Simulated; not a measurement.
# Grüneisen parameters and expansion of WC (Qusongite, P-6m2), part 3 of 4

Which modes of WC (Qusongite) drive its thermal expansion?

DFT LDA, scalar-relativistic, plane waves, PAW; PAW set soft_1.

So far, highest frequency (cm⁻¹): step 6 (lattice dynamics at this volume, V/V0 1) 768.

## 10. Phonons, V/V0 0.985

Phonons at this volume give one point of F(V, T); meshes stay fixed along the series.

input.yaml reads:

```yaml
crystal:
  lattice:
    - [2.8681672725, 0.0, 0.0]
    - [-1.4340836363, 2.4839057203, 0.0]
    - [0.0, 0.0, 2.8011727078]
  atoms:
    - { symbol: W, position: [0.0, 0.0, 0.0] }
    - { symbol: C, position: [0.6666666667, 0.3333333333, 0.5] }
kpoints:
  mp_grid: { grid: [18, 18, 16] }
hamiltonian:
  xc: lda
  pseudopotentials: { kind: paw, paw: { folder: soft_1 }, xc_functional: pbe }
scf:
  occupations: { method: methfessel_paxton, width: 0.2 }
  lower_state_search: "off"
output:
  eigenvalues: true
phonons:
  method: dfpt
  qmesh: [3, 3, 4]
  temperatures: { t_max: 1000, t_step: 50 }
  qpath:
    path:
      - [[0.0, 0.0, 0.0], [0.5, 0.0, 0.0], [0.33333333, 0.33333333, 0.0], [0.0, 0.0, 0.0], [0.0, 0.0, 0.5], [0.5, 0.0, 0.5], [0.33333333, 0.33333333, 0.5], [0.0, 0.0, 0.5]]
      - [[0.5, 0.0, 0.5], [0.5, 0.0, 0.0]]
      - [[0.33333333, 0.33333333, 0.0], [0.33333333, 0.33333333, 0.5]]
    npoints: 10
```

On the command line:

```sh
$ dft run input.yaml --threads 18 --pin off --max-ram 92160MiB --backend cuda --events-out ev --progress --plain --runs-dir out --max-vram 78GiB
```

Numbers of over 12 decimals in the logs are rounded to 6 here.

The log of the run:

```text
[...]
Crystal: 2 atoms, lattice volume = 19.956 Å³
Basis set: ecut = 420 eV, 405 PW (Γ), exchange–correlation on 40×40×40 points (8 copies of the dense FFT grid, shifted against one another)
Bands: 13, of which v1, the nominal top of the filled ones, is band 9 counted from 1 (8 counted from 0)
Symmetry: 12 space group operations
k-points: 333 of 5184 (time reversal used)
[...]
k-point 332: bands = [... 5 lower, 13.4882, 15.5267, 19.5073, 20.3727, 25.6607, 27.9014, 29.0100, 30.5724]
[...]
ASR residual: 3.803e-5 → 0.000e0 eV/Å²; symmetrization residual: 1.101e-9 eV/Å²
  ASR residual per site (eV/Å²): 3.80e-5 5.87e-6
  Γ frequencies (cm⁻¹): 0.00 0.00 0.00 621.46 642.13 642.13
--- Phonons (arbitrary-q DFPT): 9 irreducible q on the 3×3×4 mesh ---
[...]
interpolated dispersion: 93 rows × 6 modes
[...]
[key lines of the parts left out:]
SCF converged after 9 iterations
Free energy (F): -10374.173763 eV
Fermi energy:    21.049320 eV
```

Elapsed: 6.8 s, on 1 × NVIDIA GB200 with 18 threads of Arm Neoverse V2, shared host; peak memory 1.7 GiB.

No LO-TO term. The phonon branches at the labelled points (cm⁻¹):

```csv
point,branch 1,branch 2,branch 3,branch 4,branch 5,branch 6
Γ,0,0,0,622,642,642
halfway,127,141,208,638,651,691
M,175,197,280,622,678,730
halfway,198,202,270,629,680,717
K,207,230,253,638,682,702
halfway,149,157,224,639,658,696
Γ,0,0,0,622,642,642
halfway,129,129,216,606,606,741
A,185,185,297,574,574,787
halfway,207,218,275,617,639,761
L,219,242,258,662,702,721
halfway,222,237,256,673,707,709
H,228,230,254,686,696,713
halfway,212,222,270,630,654,751
A,185,185,297,574,574,787
jump to L,219,242,258,662,702,721
halfway,198,231,262,640,663,740
M,175,197,280,622,678,730
jump to K,207,230,253,638,682,702
halfway,230,234,239,680,682,688
H,228,230,254,686,696,713
```

The phonon branches as a text plot (rows in cm⁻¹):

```
    770 |                      *******           ****
    738 |     ***                     **        *    ******
    705 |   **   *******      *        *********     *     ** ***
    672 |  * *************   *        * ********     ************
    639 |*********************       ***        **    **** *
    606 |                  *  **    **           ***      *
    574 |                       ****               **
    541 |
    508 |
    475 |
    443 |
    410 |
    377 |
    344 |
    311 |                         *                 *
    279 |     ****              ** ****         ****    ***
    246 |    *    *****        *      **********     ***   ******
    213 |   *   ****** *            ***************  *********  *
    180 |  * *****    * *     * ****               **   ***
    148 |   **         ***   * *
    115 |  **           ***   *
     82 | *              **  *
     49 |**                 *
     16 |*                 **
         Γ     M   K       Γ     A      L   H      A|L   M|K    H
```

No mode is imaginary beyond numerical noise at the solved wavevectors. The highest zone-centre mode (no LO–TO term) moved by +2.5 % for a volume change of -1.5 %.

## 11. Relaxing at fixed volume, V/V0 1.03

The volume is fixed at the new value while shape and atoms relax, so that only the volume differs between members of the series.

input.yaml, the sections that differ from step 10:

```yaml
crystal:
  lattice:
    - [2.9124870023, 0.0, 0.0]
    - [-1.4562435012, 2.5222877322, 0.0]
    - [0.0, 0.0, 2.8406769062]
  atoms:
    - { symbol: W, position: [0.0, 0.0, 0.0] }
    - { symbol: C, position: [0.6666666667, 0.3333333333, 0.5] }
output:
  forces: true
  stress: true
  eigenvalues: true
relax:
  adjacent_minimum: "off"
  f_tol: 0.001
  max_steps: 60
  cell: { stress_tol: 0.01, fix: [volume] }
# kpoints, hamiltonian, scf: as in step 10
# phonons: removed
```

The log of the run:

```text
[...]
Crystal: 2 atoms, lattice volume = 20.868 Å³
Basis set: ecut = 420 eV, 405 PW (Γ)
Bands: 13, of which v1, the nominal top of the filled ones, is band 9 counted from 1 (8 counted from 0)
Symmetry: 12 space group operations
[...]
k-points: 333 of 5184 (time reversal used)
[...]
k-point 332: bands = [... 5 lower, 12.8058, 14.6270, 18.4236, 19.3450, 24.3202, 26.3244, 27.4765, 29.0167]
--- Relaxed structure (3 steps of the walk, 2 accepted, 1 SCFs on fresh bases) ---
[...]
cell:  # Å, volume = 20.8680 Å³
    - [2.915084, 2.8893348187271778e-11, 0.0]
    - [-1.457542, 2.524536, 0.0]
    - [0.0, 0.0, 2.835619]
  atoms:
    - { symbol: W, position: [-3.700743415524895e-17, 0, 0.0] }
    - { symbol: C, position: [0.666667, 0.333333, 0.5] }
[key lines of the parts left out:]
SCF converged after 4 iterations
Free energy (F): -10374.157158 eV
Fermi energy:    19.974792 eV
P = ⅓ Tr σ = -11.6974 GPa (-116.974 kbar)
```

Run time: 3.9 s. Hardware: 1 × NVIDIA GB200 with 18 threads; peak memory 1.1 GiB.

The steps of the relaxation:

```csv
step,energy less that of the first step (eV),largest force component (eV/Å),pressure (GPa),volume (Å³)
1,0.0000,0.0000,-11.81,20.87
2,0.0007,0.0000,-11.45,20.87
3,-0.0002,0.0000,-11.70,20.87
4*,-0.0002,0.0000,-11.70,20.87
```

Relaxation steps marked * repeat the geometry before them on a plane-wave basis chosen anew for their cell, so energy and pressure can jump there. Relaxation step 2 was tried and not accepted.

The run keeps the 12 symmetry operations that it works with, so distortions that break them were not tested.

```csv
"conventional cell, symmetrised",before,after,change
a (Å),2.912,2.915,+0.1 %
b (Å),2.912,2.915,+0.1 %
c (Å),2.841,2.836,-0.2 %
volume (Å³/atom),10.43,10.43,-0.0 %
```

The relaxed structure:

```
W C
1.0
     2.91508    0.00000    0.00000
    -1.45754    2.52454    0.00000
     0.00000    0.00000    2.83562
W C
1 1
Direct
  0.00000 0.00000 0.00000
  0.66667 0.33333 0.50000
```

The cell shrank by 0.0 % in volume.

## 12. Lattice dynamics at this volume, V/V0 1.03

Phonons at this volume give one point of F(V, T); meshes stay fixed along the series.

input.yaml, the sections that differ from step 11:

```yaml
crystal:
  lattice:
    - [2.9150835824, 0.0, 0.0]
    - [-1.4575417912, 2.5245364365, 0.0]
    - [0.0, 0.0, 2.8356185537]
  atoms:
    - { symbol: W, position: [0.0, 0.0, 0.0] }
    - { symbol: C, position: [0.6666666667, 0.3333333333, 0.5] }
output:
  eigenvalues: true
phonons:
  method: dfpt
  qmesh: [3, 3, 4]
  temperatures: { t_max: 1000, t_step: 50 }
  qpath:
    path:
      - [[0.0, 0.0, 0.0], [0.5, 0.0, 0.0], [0.33333333, 0.33333333, 0.0], [0.0, 0.0, 0.0], [0.0, 0.0, 0.5], [0.5, 0.0, 0.5], [0.33333333, 0.33333333, 0.5], [0.0, 0.0, 0.5]]
      - [[0.5, 0.0, 0.5], [0.5, 0.0, 0.0]]
      - [[0.33333333, 0.33333333, 0.0], [0.33333333, 0.33333333, 0.5]]
    npoints: 10
# kpoints, hamiltonian, scf: as in step 11
# relax: removed
```

The log of the run:

```text
[...]
Crystal: 2 atoms, lattice volume = 20.868 Å³
Basis set: ecut = 420 eV, 405 PW (Γ), exchange–correlation on 40×40×40 points (8 copies of the dense FFT grid, shifted against one another)
Bands: 13, of which v1, the nominal top of the filled ones, is band 9 counted from 1 (8 counted from 0)
Symmetry: 12 space group operations
k-points: 333 of 5184 (time reversal used)
[...]
k-point 332: bands = [... 5 lower, 12.8058, 14.6270, 18.4236, 19.3450, 24.3202, 26.3244, 27.4765, 29.0167]
[...]
ASR residual: 4.477e-5 → 0.000e0 eV/Å²; symmetrization residual: 2.801e-10 eV/Å²
  ASR residual per site (eV/Å²): 4.48e-5 8.86e-6
  Γ frequencies (cm⁻¹): 0.00 0.00 0.00 561.98 596.94 596.94
--- Phonons (arbitrary-q DFPT): 9 irreducible q on the 3×3×4 mesh ---
[...]
interpolated dispersion: 93 rows × 6 modes
[...]
[key lines of the parts left out:]
SCF converged after 9 iterations
Free energy (F): -10374.157158 eV
Fermi energy:    19.974792 eV
```

It took 6.5 s on 1 × NVIDIA GB200 with 18 threads; peak memory 2 GiB.

No LO-TO term. Phonon branches along the path, in cm⁻¹:

```csv
point,branch 1,branch 2,branch 3,branch 4,branch 5,branch 6
Γ,0,0,0,562,597,597
halfway,121,132,194,593,594,648
M,167,184,260,578,621,688
halfway,187,188,251,586,623,674
K,192,215,235,594,626,659
halfway,141,147,208,596,600,653
Γ,0,0,0,562,597,597
halfway,121,121,203,562,562,684
A,174,174,278,528,528,733
halfway,194,203,260,573,595,707
L,204,225,245,618,657,667
halfway,206,220,244,629,655,662
H,211,214,242,641,643,668
halfway,198,207,256,586,609,697
A,174,174,278,528,528,733
jump to L,204,225,245,618,657,667
halfway,187,219,242,596,612,692
M,167,184,260,578,621,688
jump to K,192,215,235,594,626,659
halfway,212,221,224,634,636,637
H,211,214,242,641,643,668
```

The phonon branches as a text plot (rows in cm⁻¹):

```
    717 |                      *******           ****
    687 |    *****                    **        *    ******
    656 |   *     ******      *        *********     *     ** ***
    626 |  *  ********* **   *        * ********     ************
    595 |******  *************       ***        **    **** *
    565 |**    **        **** **    **           **       *
    534 |                       ****               **
    504 |
    473 |
    443 |
    412 |
    382 |
    351 |
    321 |
    290 |                        **                 *
    259 |     ****              *  *******     *****    ***
    229 |    *    *****        *      **********     ***   ******
    198 |   *   ****** *            ***************  ************
    168 |  * *****    * *     * ****               **   ***
    137 |   **         ***   * *
    107 |  **           ***   *
     76 | *              **  *
     46 |**                 *
     15 |*                 **
         Γ     M   K       Γ     A      L   H      A|L   M|K    H
```

No mode is imaginary beyond numerical noise at the solved wavevectors. The highest zone-centre mode (no LO–TO term) moved by -4.7 % for a volume change of +3.0 %.

## 13. A cell at another volume, V/V0 0.97

The volume is fixed at the new value while shape and atoms relax, so that only the volume differs between members of the series.

The cell differs from the one that the last finished run ended in (a 2.915 → 2.855 Å, b 2.915 → 2.855 Å, c 2.836 → 2.784 Å).

input.yaml, the sections that differ from step 12:

```yaml
crystal:
  lattice:
    - [2.8547987576, 0.0, 0.0]
    - [-1.4273993788, 2.4723282468, 0.0]
    - [0.0, 0.0, 2.7844110192]
  atoms:
    - { symbol: W, position: [0.0, 0.0, 0.0] }
    - { symbol: C, position: [0.6666666667, 0.3333333333, 0.5] }
output:
  forces: true
  stress: true
  eigenvalues: true
relax:
  adjacent_minimum: "off"
  f_tol: 0.001
  max_steps: 60
  cell: { stress_tol: 0.01, fix: [volume] }
# kpoints, hamiltonian, scf: as in step 12
# phonons: removed
```

The log of the run:

```text
[...]
Crystal: 2 atoms, lattice volume = 19.652 Å³
Basis set: ecut = 420 eV, 405 PW (Γ)
Bands: 13, of which v1, the nominal top of the filled ones, is band 9 counted from 1 (8 counted from 0)
Symmetry: 12 space group operations
[...]
k-points: 333 of 5184 (time reversal used)
[...]
k-point 332: bands = [... 5 lower, 13.7274, 15.8462, 19.8915, 20.7359, 26.1329, 28.4581, 29.5507, 31.1208]
--- Relaxed structure (3 steps of the walk, 2 accepted, 1 SCFs on fresh bases) ---
[...]
cell:  # Å, volume = 19.6524 Å³
    - [2.852275, -2.8048914640937396e-19, 0]
    - [-1.426137, 2.470142, 0]
    - [0, 0, 2.789341]
  atoms:
    - { symbol: W, position: [-3.700743415524894e-17, 0, 0.0] }
    - { symbol: C, position: [0.666667, 0.333333, 0.5] }
[key lines of the parts left out:]
SCF converged after 4 iterations
Free energy (F): -10374.154637 eV
Fermi energy:    21.428838 eV
P = ⅓ Tr σ = 13.6891 GPa (136.891 kbar)
```

Wall time 3.8 s (1 × NVIDIA GB200 with 18 threads); peak memory 1.1 GiB.

Step by step:

```csv
step,energy less that of the first step (eV),largest force component (eV/Å),pressure (GPa),volume (Å³)
1,0.0000,0.0000,13.81,19.65
2,0.0005,0.0000,13.48,19.65
3,-0.0002,0.0000,13.69,19.65
4*,-0.0002,0.0000,13.69,19.65
```

Relaxation steps marked * repeat the geometry before them on a plane-wave basis chosen anew for their cell, so energy and pressure can jump there. Relaxation step 2 was tried and not accepted.

The run keeps the 12 symmetry operations that it works with, so distortions that break them were not tested.

```csv
"conventional cell, symmetrised",before,after,change
a (Å),2.855,2.852,-0.1 %
b (Å),2.855,2.852,-0.1 %
c (Å),2.784,2.789,+0.2 %
volume (Å³/atom),9.83,9.83,-0.0 %
```

The relaxed structure:

```cif
data_structure
_symmetry_space_group_name_H-M 'P 1'
_symmetry_Int_Tables_number 1
_cell_length_a 2.8523
_cell_length_b 2.8523
_cell_length_c 2.7893
_cell_angle_alpha 90.000
_cell_angle_beta 90.000
_cell_angle_gamma 120.000
_cell_volume 19.65
loop_
_atom_site_label
_atom_site_type_symbol
_atom_site_fract_x
_atom_site_fract_y
_atom_site_fract_z
_atom_site_occupancy
W1 W 0.00000 0.00000 0.00000 1
C2 C 0.66667 0.33333 0.50000 1
```

The cell shrank by 0.0 % in volume.

## 14. Phonons, V/V0 0.97

The same q-mesh and k-mesh are kept at every volume, so that much of their error can cancel in the differences.

input.yaml, the sections that differ from step 13:

```yaml
crystal:
  lattice:
    - [2.8522745705, 0.0, 0.0]
    - [-1.4261372852, 2.4701422366, 0.0]
    - [0.0, 0.0, 2.7893414593]
  atoms:
    - { symbol: W, position: [0.0, 0.0, 0.0] }
    - { symbol: C, position: [0.6666666667, 0.3333333333, 0.5] }
output:
  eigenvalues: true
phonons:
  method: dfpt
  qmesh: [3, 3, 4]
  temperatures: { t_max: 1000, t_step: 50 }
  qpath:
    path:
      - [[0.0, 0.0, 0.0], [0.5, 0.0, 0.0], [0.33333333, 0.33333333, 0.0], [0.0, 0.0, 0.0], [0.0, 0.0, 0.5], [0.5, 0.0, 0.5], [0.33333333, 0.33333333, 0.5], [0.0, 0.0, 0.5]]
      - [[0.5, 0.0, 0.5], [0.5, 0.0, 0.0]]
      - [[0.33333333, 0.33333333, 0.0], [0.33333333, 0.33333333, 0.5]]
    npoints: 10
# kpoints, hamiltonian, scf: as in step 13
# relax: removed
```

The log of the run:

```text
[...]
Crystal: 2 atoms, lattice volume = 19.652 Å³
Basis set: ecut = 420 eV, 405 PW (Γ), exchange–correlation on 40×40×40 points (8 copies of the dense FFT grid, shifted against one another)
Bands: 13, of which v1, the nominal top of the filled ones, is band 9 counted from 1 (8 counted from 0)
Symmetry: 12 space group operations
k-points: 333 of 5184 (time reversal used)
[...]
k-point 332: bands = [... 5 lower, 13.7274, 15.8462, 19.8915, 20.7359, 26.1329, 28.4581, 29.5507, 31.1208]
[...]
ASR residual: 3.097e-5 → 0.000e0 eV/Å²; symmetrization residual: 1.114e-9 eV/Å²
  ASR residual per site (eV/Å²): 3.10e-5 4.48e-6
  Γ frequencies (cm⁻¹): 0.00 0.00 0.00 641.95 658.09 658.09
--- Phonons (arbitrary-q DFPT): 9 irreducible q on the 3×3×4 mesh ---
[...]
interpolated dispersion: 93 rows × 6 modes
[...]
[key lines of the parts left out:]
SCF converged after 9 iterations
Free energy (F): -10374.154637 eV
Fermi energy:    21.428838 eV
```

Run time: 6.5 s. Hardware: 1 × NVIDIA GB200 with 18 threads; peak memory 1.7 GiB; 28 s of CPU time.

No LO-TO term. The phonon branches at the labelled points (cm⁻¹):

```csv
point,branch 1,branch 2,branch 3,branch 4,branch 5,branch 6
Γ,0,0,0,642,658,658
halfway,129,144,213,653,671,706
M,177,202,287,637,697,745
halfway,202,206,277,644,699,731
K,212,235,259,653,702,717
halfway,152,160,229,654,678,711
Γ,0,0,0,642,658,658
halfway,131,131,220,622,622,761
A,188,188,303,590,590,806
halfway,211,222,280,632,655,780
L,224,248,263,677,717,740
halfway,227,243,261,689,722,728
H,233,237,259,701,715,728
halfway,217,227,275,646,670,770
A,188,188,303,590,590,806
jump to L,224,248,263,677,717,740
halfway,202,235,268,655,680,757
M,177,202,287,637,697,745
jump to K,212,235,259,653,702,717
halfway,236,238,245,695,697,707
H,233,237,259,701,715,728
```

The phonon branches as a text plot (rows in cm⁻¹):

```
    789 |                      *******           ****
    755 |      **                     ***      **    ******
    722 |   ***  *******      *        *********     *     * ****
    688 |  * *************   *        * ********     ************
    655 |*********************       ***        **    **** *
    621 |                     **    **           ***      *
    587 |                       ****               **
    554 |
    520 |
    487 |
    453 |
    420 |
    386 |
    352 |
    319 |                                           *
    285 |     *****             *******         ****    ***
    252 |    *     ****        *      **********     ***   ******
    218 |   *   ****** *            ***************  ********* **
    185 |  * *****    * *     * ****               **   ***
    151 |   **         ***   * *
    117 |  **           ***   *
     84 | *              **  *
     50 |**               * *
     17 |*                 **
         Γ     M   K       Γ     A      L   H      A|L   M|K    H
```

No mode is imaginary beyond numerical noise at the solved wavevectors. The highest zone-centre mode (no LO–TO term) moved by +5.0 % for a volume change of -3.0 %.

## 15. A cell at another volume, V/V0 1.05

Each volume of the series is relaxed in shape and positions, since modes respond to internal strain as well.

The cell differs from the one that the last finished run ended in (a 2.852 → 2.931 Å, b 2.852 → 2.931 Å, c 2.789 → 2.859 Å).

input.yaml, the sections that differ from step 14:

```yaml
crystal:
  lattice:
    - [2.931217337, 0.0, 0.0]
    - [-1.4656086685, 2.5385086779, 0.0]
    - [0.0, 0.0, 2.858945427]
  atoms:
    - { symbol: W, position: [0.0, 0.0, 0.0] }
    - { symbol: C, position: [0.6666666667, 0.3333333333, 0.5] }
output:
  forces: true
  stress: true
  eigenvalues: true
relax:
  adjacent_minimum: "off"
  f_tol: 0.001
  max_steps: 60
  cell: { stress_tol: 0.01, fix: [volume] }
# kpoints, hamiltonian, scf: as in step 14
# phonons: removed
```

The log of the run:

```text
[...]
Crystal: 2 atoms, lattice volume = 21.273 Å³
Basis set: ecut = 420 eV, 405 PW (Γ)
Bands: 13, of which v1, the nominal top of the filled ones, is band 9 counted from 1 (8 counted from 0)
Symmetry: 12 space group operations
[...]
k-points: 333 of 5184 (time reversal used)
[...]
k-point 332: bands = [... 5 lower, 12.5186, 14.2533, 17.9732, 18.9159, 23.7587, 25.6654, 26.8350, 28.3660]
--- Relaxed structure (4 steps of the walk, 3 accepted, 2 SCFs on fresh bases) ---
[...]
cell:  # Å, volume = 21.2732 Å³
    - [2.935605, 2.4320284579354677e-19, 0]
    - [-1.467803, 2.542309, 0]
    - [0, 0, 2.850406]
  atoms:
    - { symbol: W, position: [-3.700743415524894e-17, 0, 0] }
    - { symbol: C, position: [0.666667, 0.333333, 0.5] }
[key lines of the parts left out:]
SCF converged after 3 iterations
Free energy (F): -10374.118782 eV
Fermi energy:    19.526024 eV
P = ⅓ Tr σ = -18.5317 GPa (-185.317 kbar)
```

Elapsed: 5.4 s, on 1 × NVIDIA GB200 with 18 threads; peak memory 1.1 GiB; 32 s of CPU time.

(Continued in part 4 of 4.)

[Logs are printed without paths, hosts, clocks, repeated set-up lines and the standing remarks that a program may print on its own settings, such as how far it seeks lower states.]

[Hosts, paths, dates, database ids (printed as entryN), source tags and the programs' standing remarks are cut or masked in the printed files.]

[A step with changed settings may run another functional than the one named; its input shows which.]

[Of the runs on displaced cells, only some may be shown.]
